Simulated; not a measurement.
# The Hf2NS2 MXene monolayer between two gates, part 2 of 4

Aim: charge, voltage and capacitance of the Hf2NS2 MXene monolayer in a field-effect set-up.

Plane-wave DFT, PBE-D3(BJ), built-in PAW.

So far. Step 2 (Relaxing the slab): The lattice constant a goes from 3.217 to 3.383 Å.

## (3) Gated layer, added electrons 0, start network

The slab is cut off from its images along the normal. A charged sheet stands for each gate, the layer takes the opposite charge, and a barrier ahead of the sheet keeps electrons from leaking to it. The uncharged case sets the zero; a dense mesh is needed because few carriers fill a small part of the zone.

The cell differs from the one that the last finished run ended in (c 43.448 → 41.870 Å).

Contents of input.yaml:

```yaml
crystal:
  lattice:
    - [3.3828883226, 0.0, 0.0]
    - [-1.6914441613, 2.9296672255, 0.0]
    - [0.0, 0.0, 41.8700991727]
  atoms:
    - { symbol: S, position: [0.3333333333, 0.6666666667, 0.4322893988] }
    - { symbol: Hf, position: [0.6666666667, 0.3333333333, 0.4695484549] }
    - { symbol: "N", position: [0.0, 0.0, 0.5] }
    - { symbol: Hf, position: [0.3333333333, 0.6666666667, 0.5304515451] }
    - { symbol: S, position: [0.6666666667, 0.3333333333, 0.5677106012] }
  periodic: [true, true, false]
  symmetry: { detect: true }
kpoints:
  mp_grid: { grid: [54, 54, 1] }
  band_path:
    path: [[0, 0, 0], [0.5, 0, 0], [0.33333333, 0.33333333, 0], [0, 0, 0]]
    npoints: 16
hamiltonian:
  xc: pbe
  dispersion: d3bj
scf:
  occupations: { method: fermi_dirac, width: 0.02585 }
  convergence: { dr2_threshold: 1.0e-10 }
output:
  forces: true
  eigenvalues: true
  dos: { projected: true, e_range: [-3, 3], de: 0.01 }
  write_potential: true
  write_density: true
  volumetric_format: npy
  elf: true
external_charges:
  - { charge: 0, barrier: 10, axis: 3, height: 27.27, sigma: 0.25 }
  - { charge: 0, barrier: 10, axis: 3, height: 14.6, sigma: 0.25 }
```

Command:

```
$ dft run input.yaml --threads 4 --pin off --max-ram 12288MiB --backend cpu --events-out ev --progress --plain --runs-dir out
```

Numbers of over 12 decimals in the logs are rounded to 6 here.

The log of the run:

```text
[...]
Crystal: 5 atoms, lattice volume = 414.964 Å³
Basis set: ecut = 420 eV, 8143 PW (Γ), exchange–correlation on 48×48×576 points (8 copies of the dense FFT grid, shifted against one another)
Bands: 42, of which v1, the nominal top of the filled ones, is band 35 counted from 1 (34 counted from 0)
Symmetry: 12 space group operations
[...]
k-points: 271 of 2916
[...]
SCF iter   1: F=—  HF=-33639.963127 eV  |F-HF|=—  |Δ(HF+E_count)|=         —  Δρ=2.11e-3  dr2=4.69e-2  ethr=1.77e-3  ⟨swp⟩=14.4  Hψ=85960  notcnv=0  defer=31
[...]
SCF iter  10: F=-33639.961902 eV  HF=-33639.961902 eV  |F-HF|=2.53e-9  |Δ(HF+E_count)|=   1.00e-8  Δρ=1.12e-7  dr2=4.29e-11  ethr=1.00e-12  ⟨swp⟩=24.0  Hψ=119940  notcnv=0
SCF 1 converged in 10 iterations: F = -33639.961902 eV  dr2 = 4.29e-11
[...]
NSCF: frozen V_eff on 49 k-points
[...]
SCF converged after 10 iterations
Free energy (F): -33639.961902 eV
[...]
Internal energy: -33639.959409 eV  (E = F + TS)
E sigma→0 (E₀):  -33639.960656 eV
Entropy (-TS):   -0.002494 eV (-0.499 meV/atom)
Fermi energy:    -5.561470 eV
[...]
--- Forces (eV/Å), atoms and charges each counted from 1 ---
  atom   1  S     -0.00000000    -0.00000000    -0.00010216
  atom   2  Hf    -0.00000000     0.00000000     0.00183044
  atom   3  N     -0.00000000     0.00000000     0.00000000
  atom   4  Hf     0.00000000    -0.00000000    -0.00183044
  atom   5  S      0.00000000     0.00000000     0.00010216
  external charge   1     0.00000000     0.00000000     0.00338023
  external charge   2     0.00000000     0.00000000    -0.00337892
  max |Σ_I F_I| component, the external charges' with the atoms': 1.31e-6 eV/Å
--- Band table (eV; the first three rows and the last of 271) ---
  k-point 0: bands = [... 31 lower, -7.4018, -6.2913, -6.2913, -4.8793, -4.8793, -4.5911, -3.5156, -2.8468, ... 3 higher]
  k-point 1: bands = [... 31 lower, -7.3442, -6.3325, -6.3086, -4.8764, -4.8600, -4.5841, -3.5005, -2.8640, ... 3 higher]
  k-point 2: bands = [... 31 lower, -7.2496, -6.4474, -6.3572, -4.8820, -4.8055, -4.5555, -3.4571, -2.9019, ... 3 higher]
  k-point 270: bands = [... 31 lower, -8.8996, -8.4649, -8.4649, -4.0142, -4.0142, -3.4095, -1.6395, -1.6395, ... 3 higher]
```

The job ended after 3.4 min (4 threads of Arm Neoverse V1, shared host; peak memory 3.3 GiB; 13 min of CPU time).

This step gave:

```yaml
energy_at_zero_smearing: -33639.9607 eV
potential_beyond_the_upper_barrier_and_gate_less_the_barrier_from_the_fermi_level: 5.561 eV
```

Running mean over a fixed 2.8 Å (it still follows the layers) of the planar mean; beyond a gate it holds the 10 eV model barrier. Electron's electrostatic potential energy less the Fermi level against z:

z (Å), electron's electrostatic potential energy less the Fermi level (eV) and a bar from the least value:
```
        4       15.6 ##############################
        5       15.6 ##############################
        6       15.6 ##############################
        7       15.6 ##############################
        8       15.6 ##############################
        9       15.6 ##############################
       10       15.6 ##############################
       11       15.6 ##############################
       12       15.6 ##############################
       13       15.5 ##############################
       14       12.7 ###########################
       15        9.1 ######################
       16        5.4 ##################
       17        1.4 #############
       18       -3.5 ########
       19       -8.5 ##
       20       -9.3 #
       21       -9.9 
       22       -9.2 #
       23       -8.2 ##
       24       -2.7 ########
       25        1.9 ##############
       26        5.8 ###################
       27        9.6 #######################
       28       13.2 ###########################
       29       15.5 ##############################
       30       15.6 ##############################
       31       15.6 ##############################
       32       15.6 ##############################
       33       15.6 ##############################
       34       15.6 ##############################
       35       15.6 ##############################
       36       15.6 ##############################
       37       15.6 ##############################
       38       15.6 ##############################
```

The density of states has structure finer than the step of the table below, so its rows give means over 0.1 eV, whole bins alone (the curve runs from -3 to 1.99 eV). Peaks (eV: height): -2.94: 7.38, -2.83: 6.50, -2.37: 5.74, -2.16: 11.0, -1.84: 7.05, 1.98: 3.46.

Table of density of states by energy, zero at the Fermi level; means over each step:

| energy (eV) | density of states (states/eV a cell) |
| --- | --- |
| -2.9 | 4.78 |
| -2.8 | 5.79 |
| -2.7 | 3.90 |
| -2.6 | 3.62 |
| -2.5 | 4.04 |
| -2.4 | 5.04 |
| -2.3 | 4.52 |
| -2.2 | 6.00 |
| -2.1 | 5.90 |
| -2.0 | 3.57 |
| -1.9 | 3.82 |
| -1.8 | 3.45 |
| -1.7 | 2.37 |
| -1.6 | 1.91 |
| -1.5 | 1.65 |
| -1.4 | 0.737 |
| -1.3 | 0.521 |
| -1.2 | 0.407 |
| -1.1 | 0.869 |
| -1.0 | 1.02 |
| -0.9 | 1.01 |
| -0.8 | 1.01 |
| -0.7 | 0.863 |
| -0.6 | 0.875 |
| -0.5 | 0.915 |
| -0.4 | 0.951 |
| -0.3 | 0.987 |
| -0.2 | 1.02 |
| -0.1 | 1.05 |
| 0.0 | 1.09 |
| 0.1 | 1.12 |
| 0.2 | 1.17 |
| 0.3 | 1.24 |
| 0.4 | 1.47 |
| 0.5 | 1.35 |
| 0.6 | 1.00 |
| 0.7 | 1.23 |
| 0.8 | 1.35 |
| 0.9 | 1.25 |
| 1.0 | 1.36 |
| 1.1 | 1.33 |
| 1.2 | 1.29 |
| 1.3 | 1.27 |
| 1.4 | 1.25 |
| 1.5 | 1.23 |
| 1.6 | 1.33 |
| 1.7 | 1.55 |
| 1.8 | 2.37 |
| 1.9 | 2.63 |

Projected DOS per atom over height of the atomic layer and energy from the Fermi level. Layers: S Hf N Hf S from below.

Ten even steps from '0' (0.04 states/eV) to '9' (2.07 states/eV), each cell a mean:
```
04140
02020
02020
02020
02020
02020
01010
01010
01010
01010
01010
01010
01010
00000
00000
20002
41114
62126
92229
71117
61116
82028
```
Columns: height of the atomic layer (Å) from 18.1 to 23.8 (not evenly spaced); rows upwards: energy from the Fermi level (eV) from -2.98 to 1.97.

The electronic bands at the labelled points (eV, zero at the Fermi level):

| point | band 31 | band 32 | band 33 | band 34 | band 35 | band 36 | band 37 | band 38 |
| --- | --- | --- | --- | --- | --- | --- | --- | --- |
| Γ | -1.84 | -1.84 | -0.73 | -0.73 | 0.68 | 0.68 | 0.97 | 2.05 |
| halfway | -2.84 | -2.04 | -2.03 | -1.58 | -0.51 | 1.95 | 2.09 | 2.31 |
| M | -3.40 | -2.37 | -2.18 | -1.75 | -1.13 | 1.72 | 3.56 | 3.76 |
| halfway | -3.38 | -2.99 | -2.75 | -2.39 | -0.02 | 2.54 | 2.86 | 2.94 |
| K | -3.34 | -3.34 | -2.90 | -2.90 | 1.55 | 1.55 | 2.15 | 3.92 |
| halfway | -2.71 | -2.57 | -2.31 | -2.04 | 0.46 | 0.79 | 2.82 | 3.02 |
| Γ | -1.84 | -1.84 | -0.73 | -0.73 | 0.68 | 0.68 | 0.97 | 2.05 |

Valence density in the ca plane at fractional y = 0.333, with atoms of Hf and S within 0.2 Å of it. It is the smooth field of the valence electrons, not physical close to the nuclei.

Values in e/Å³, 5 rows by 16 columns, each cell a mean:
```
 0  0  0  0  0  0  0  5  1  0  0  1  0  0  0  0
 0  0  0  0  0  0  1 21  3  0  0  1  1  0  0  0
 0  0  0  0  0  0  0  5  1  0  0  1  0  0  0  0
 0  0  0  0  0  0  0  0  0  0  0  0  0  0  0  0
 0  0  0  0  0  0  0  0  0  0  0  0  0  0  0  0
```
Columns run along c (16.0 Å, from fractional 0.29 to 0.68 of the cell), rows up along a (3.4 Å). Atoms in or near the plane, at fractional coordinates: Hf at (0.47, 0.67), S at (0.57, 0.67).

Electrostatic potential energy in the ca plane at fractional y = 0.333, with atoms of Hf and S within 0.2 Å of it. With pseudopotentials it is smooth inside the atoms' cores, unlike the true potential.

Ten even steps from '0' (-43 eV) to '9' (10 eV), each cell a mean:
```
99999998888887777654224566666664457788888899
99999998888888777640001466766630015778888899
99999998888888777620000366777510103778888899
99999998888888777630000366777620004778888899
99999998888888777652002566666652136778888899
99999998888887777665445666655666667788888899
99999998888887766666666666544567777888888899
99999998888887766667667766544567777888888899
99999998888887776666556666555567777788888899
```
Columns run along c (16.0 Å, from fractional 0.29 to 0.68 of the cell; values clipped at the 3rd and 97th percentile), rows up along a (3.4 Å). Atoms in or near the plane, at fractional coordinates: Hf at (0.47, 0.67), S at (0.57, 0.67).

ELF in the ca plane at fractional y = 0.333, with atoms of Hf and S within 0.2 Å of it. It is the smooth field of the valence electrons, not physical close to the nuclei.

Ten even steps from '0' (0.00) to '9' (0.92), each cell a mean:
```
00000000000000000235542354213211258999874200
00000000000000000011213788621222478669986410
00000000000000000000005888831223686117997420
00000000000000000001114888721223587438997410
00000000000000000123432577412211368889985310
00000000000000001356763222134211136887642100
00000000000000013678886311355312212332100000
00000000000000014678887422466312211211000000
00000000000000012567875211245311114665421000
```
Columns run along c (16.0 Å, from fractional 0.26 to 0.64 of the cell), rows up along a (3.4 Å). Atoms in or near the plane, at fractional coordinates: Hf at (0.47, 0.67), S at (0.57, 0.67).

There is no gap.

## (4) Gated layer, added electrons 3×10¹³ per cm², start atoms

input.yaml, the sections that differ from step 3:

```yaml
total_charge: -0.029732
kpoints:
  mp_grid: { grid: [54, 54, 1] }
output:
  forces: true
  eigenvalues: true
  write_potential: true
  write_density: true
  volumetric_format: npy
external_charges:
  - { charge: 0, barrier: 10, axis: 3, height: 27.27, sigma: 0.25 }
  - { charge: 0.014866, axis: 3, height: 28.77, sigma: 0.5 }
  - { charge: 0, barrier: 10, axis: 3, height: 14.6, sigma: 0.25 }
  - { charge: 0.014866, axis: 3, height: 13.1, sigma: 0.5 }
# crystal, hamiltonian, scf: as in step 3
```

The log of the run:

```text
[...]
Crystal: 5 atoms, lattice volume = 414.964 Å³
Basis set: ecut = 420 eV, 8143 PW (Γ), exchange–correlation on 48×48×576 points (8 copies of the dense FFT grid, shifted against one another)
Bands: 42, of which v1, the nominal top of the filled ones, is band 35 counted from 1 (34 counted from 0)
Symmetry: 12 space group operations
[...]
k-points: 271 of 2916
[...]
SCF iter   1: F=—  HF=-33642.771655 eV  |F-HF|=—  |Δ(HF+E_count)|=         —  Δρ=4.19e-2  dr2=1.01e1  ethr=3.10e-3  ⟨swp⟩=14.1  Hψ=83749  notcnv=0
[...]
SCF iter  14: F=-33640.111780 eV  HF=-33640.111780 eV  |F-HF|=5.82e-11  |Δ(HF+E_count)|=  4.37e-10  Δρ=4.11e-8  dr2=5.08e-12  ethr=1.00e-12  ⟨swp⟩=26.7  Hψ=116103  notcnv=0
SCF 1 converged in 14 iterations: F = -33640.111780 eV  dr2 = 5.08e-12
[...]
SCF converged after 14 iterations
Free energy (F): -33640.111780 eV
[...]
Internal energy: -33640.109397 eV  (E = F + TS)
E sigma→0 (E₀):  -33640.110588 eV
Entropy (-TS):   -0.002382 eV (-0.476 meV/atom)
Fermi energy:    -4.444549 eV
[...]
--- Forces (eV/Å), atoms and charges each counted from 1 ---
  atom   1  S      0.00000000    -0.00000000    -0.03408893
  atom   2  Hf    -0.00000000     0.00000000     0.07498721
  atom   3  N     -0.00000000    -0.00000000     0.00000000
  atom   4  Hf     0.00000000    -0.00000000    -0.07498721
  atom   5  S      0.00000000     0.00000000     0.03408893
  external charge   1     0.00000000     0.00000000     0.00398743
  external charge   2     0.00000000     0.00000000    -0.00201710
  external charge   3     0.00000000     0.00000000    -0.00398592
  external charge   4     0.00000000     0.00000000     0.00201710
  max |Σ_I F_I| component, the external charges' with the atoms': 1.51e-6 eV/Å
--- Band table (eV; the first three rows and the last of 271) ---
  k-point 0: bands = [... 31 lower, -6.3134, -5.2050, -5.2050, -3.7779, -3.7779, -3.4955, -2.4337, -1.7488, ... 3 higher]
  k-point 1: bands = [... 31 lower, -6.2606, -5.2460, -5.2222, -3.7753, -3.7588, -3.4886, -2.4184, -1.7693, ... 3 higher]
  k-point 2: bands = [... 31 lower, -6.1701, -5.3606, -5.2703, -3.7817, -3.7048, -3.4602, -2.3744, -1.8124, ... 3 higher]
  k-point 270: bands = [... 31 lower, -7.8201, -7.3961, -7.3961, -2.9173, -2.9173, -2.3183, -0.5440, -0.5440, ... 3 higher]
```

Wall time 3.7 min (4 threads); peak memory 3.3 GiB.

This step gave:

```
energy at zero smearing                                                             : -33640.1106 eV
potential beyond the upper barrier and gate, less the barrier, from the Fermi level : 4.445 eV
```

Force by atom:

| atom | x (eV/Å) | y (eV/Å) | z (eV/Å) | size |
| --- | --- | --- | --- | --- |
| S1 | 0.0000 | 0.0000 | -0.0341 | 0.0341 |
| Hf2 | 0.0000 | 0.0000 | 0.0750 | 0.0750 |
| N3 | 0.0000 | 0.0000 | 0.0000 | 0.0000 |
| Hf4 | 0.0000 | 0.0000 | -0.0750 | 0.0750 |
| S5 | 0.0000 | 0.0000 | 0.0341 | 0.0341 |

Against the uncharged case this takes +1.12 V.

## (5) Gated layer, added electrons -3×10¹³ per cm², start atoms

input.yaml: that of step 4 with these lines changed.

```diff
@@ -13,3 +13,3 @@
   symmetry: { detect: true }
-total_charge: -0.029732
+total_charge: 0.029732
 kpoints:
@@ -30,4 +30,4 @@
   - { charge: 0, barrier: 10, axis: 3, height: 27.27, sigma: 0.25 }
-  - { charge: 0.014866, axis: 3, height: 28.77, sigma: 0.5 }
+  - { charge: -0.014866, axis: 3, height: 28.77, sigma: 0.5 }
   - { charge: 0, barrier: 10, axis: 3, height: 14.6, sigma: 0.25 }
-  - { charge: 0.014866, axis: 3, height: 13.1, sigma: 0.5 }
+  - { charge: -0.014866, axis: 3, height: 13.1, sigma: 0.5 }
```

The log of the run:

```text
[...]
Crystal: 5 atoms, lattice volume = 414.964 Å³
Basis set: ecut = 420 eV, 8143 PW (Γ), exchange–correlation on 48×48×576 points (8 copies of the dense FFT grid, shifted against one another)
Bands: 42, of which v1, the nominal top of the filled ones, is band 34 counted from 1 (33 counted from 0)
Symmetry: 12 space group operations
[...]
k-points: 271 of 2916
[...]
--- Band table (eV; the first three rows and the last of 271) ---
  k-point 0: bands = [... 30 lower, -8.4959, -8.4959, -7.3835, -7.3835, -5.9864, -5.9864, -5.6929, -4.6044, ... 4 higher]
  k-point 1: bands = [... 30 lower, -8.4958, -8.4332, -7.4248, -7.4010, -5.9832, -5.9669, -5.6859, -4.5894, ... 4 higher]
  k-point 2: bands = [... 30 lower, -8.4955, -8.3347, -7.5401, -7.4498, -5.9880, -5.9120, -5.6572, -4.5465, ... 4 higher]
  k-point 270: bands = [... 30 lower, -9.9848, -9.9848, -9.5396, -9.5396, -5.1168, -5.1168, -4.5065, -2.7408, ... 4 higher]
[key lines of the parts left out:]
SCF converged after 13 iterations
Free energy (F): -33639.781031 eV
Fermi energy:    -6.682891 eV
```

The job ended after 3.6 min (4 threads; peak memory 3.3 GiB; 15 min of CPU time).

Against the uncharged case this takes -1.12 V.

## (6) Gated layer, added electrons 8×10¹³ per cm², start atoms

input.yaml: that of step 5 with these lines changed.

```diff
@@ -13,3 +13,3 @@
   symmetry: { detect: true }
-total_charge: 0.029732
+total_charge: -0.079286
 kpoints:
@@ -30,4 +30,4 @@
   - { charge: 0, barrier: 10, axis: 3, height: 27.27, sigma: 0.25 }
-  - { charge: -0.014866, axis: 3, height: 28.77, sigma: 0.5 }
+  - { charge: 0.039643, axis: 3, height: 28.77, sigma: 0.5 }
   - { charge: 0, barrier: 10, axis: 3, height: 14.6, sigma: 0.25 }
-  - { charge: -0.014866, axis: 3, height: 13.1, sigma: 0.5 }
+  - { charge: 0.039643, axis: 3, height: 13.1, sigma: 0.5 }
```

The log of the run:

```text
[...]
Crystal: 5 atoms, lattice volume = 414.964 Å³
Basis set: ecut = 420 eV, 8143 PW (Γ), exchange–correlation on 48×48×576 points (8 copies of the dense FFT grid, shifted against one another)
Bands: 42, of which v1, the nominal top of the filled ones, is band 35 counted from 1 (34 counted from 0)
Symmetry: 12 space group operations
[...]
k-points: 271 of 2916
[...]
--- Band table (eV; the first three rows and the last of 271) ---
  k-point 0: bands = [... 31 lower, -4.5140, -3.4088, -3.4088, -1.9562, -1.9562, -1.6853, -0.6477, 0.0673, ... 3 higher]
  k-point 1: bands = [... 31 lower, -4.4682, -3.4496, -3.4258, -1.9541, -1.9373, -1.6785, -0.6321, 0.0375, ... 3 higher]
  k-point 2: bands = [... 31 lower, -4.3847, -3.5636, -3.4733, -1.9618, -1.8840, -1.6503, -0.5872, -0.0168, ... 3 higher]
  k-point 270: bands = [... 31 lower, -6.0349, -5.6292, -5.6292, -1.1030, -1.1030, -0.5139, 1.2675, 1.2675, ... 3 higher]
[key lines of the parts left out:]
SCF converged after 14 iterations
Free energy (F): -33640.293042 eV
Fermi energy:    -2.593473 eV
```

Run time: 3.9 min. Hardware: 4 threads; peak memory 3.3 GiB.

Against the uncharged case this takes +2.97 V.

## (7) Gated layer, added electrons -8×10¹³ per cm², start atoms

input.yaml: that of step 6 with these lines changed.

```diff
@@ -13,3 +13,3 @@
   symmetry: { detect: true }
-total_charge: -0.079286
+total_charge: 0.079286
 kpoints:
@@ -30,4 +30,4 @@
   - { charge: 0, barrier: 10, axis: 3, height: 27.27, sigma: 0.25 }
-  - { charge: 0.039643, axis: 3, height: 28.77, sigma: 0.5 }
+  - { charge: -0.039643, axis: 3, height: 28.77, sigma: 0.5 }
   - { charge: 0, barrier: 10, axis: 3, height: 14.6, sigma: 0.25 }
-  - { charge: 0.039643, axis: 3, height: 13.1, sigma: 0.5 }
+  - { charge: -0.039643, axis: 3, height: 13.1, sigma: 0.5 }
```

The log of the run:

```text
[...]
Crystal: 5 atoms, lattice volume = 414.964 Å³
Basis set: ecut = 420 eV, 8143 PW (Γ), exchange–correlation on 48×48×576 points (8 copies of the dense FFT grid, shifted against one another)
Bands: 42, of which v1, the nominal top of the filled ones, is band 34 counted from 1 (33 counted from 0)
Symmetry: 12 space group operations
[...]
k-points: 271 of 2916
[...]
--- Band table (eV; the first three rows and the last of 271) ---
  k-point 0: bands = [... 30 lower, -10.3314, -10.3314, -9.2155, -9.2155, -7.8429, -7.8429, -7.5419, -6.4322, ... 4 higher]
  k-point 1: bands = [... 30 lower, -10.3312, -10.2590, -9.2571, -9.2332, -7.8393, -7.8232, -7.5348, -6.4176, ... 4 higher]
  k-point 2: bands = [... 30 lower, -10.3307, -10.1544, -9.3730, -9.2827, -7.8429, -7.7676, -7.5058, -6.3756, ... 4 higher]
  k-point 270: bands = [... 30 lower, -11.8051, -11.8051, -11.3425, -11.3425, -6.9660, -6.9660, -6.3468, -4.5881, ... 4 higher]
[key lines of the parts left out:]
SCF converged after 13 iterations
Free energy (F): -33639.410216 eV
Fermi energy:    -8.567629 eV
```

It took 3.7 min on 4 threads; peak memory 3.3 GiB; 15 min of CPU time.

Against the uncharged case this takes -3.01 V.

[end of part 2 of 4]

[Logs are printed without paths, hosts, clocks, repeated set-up lines and the standing remarks that a program may print on its own settings, such as how far it seeks lower states.]

[Hosts, paths, dates, database ids (printed as entryN), source tags and the programs' standing remarks are cut or masked in the printed files.]

[Maps of the electrostatic potential energy from the program leave out the sawtooth potential of an applied field or a dipole correction, so their vacuum need not be flat; planar profiles and work functions include it.]

[The density of states shown here was stored with 400 of the rows of the run's finer table, so its peaks can read low, often by over a quarter, or be missed, and its means over a window can be off by a tenth or more.]
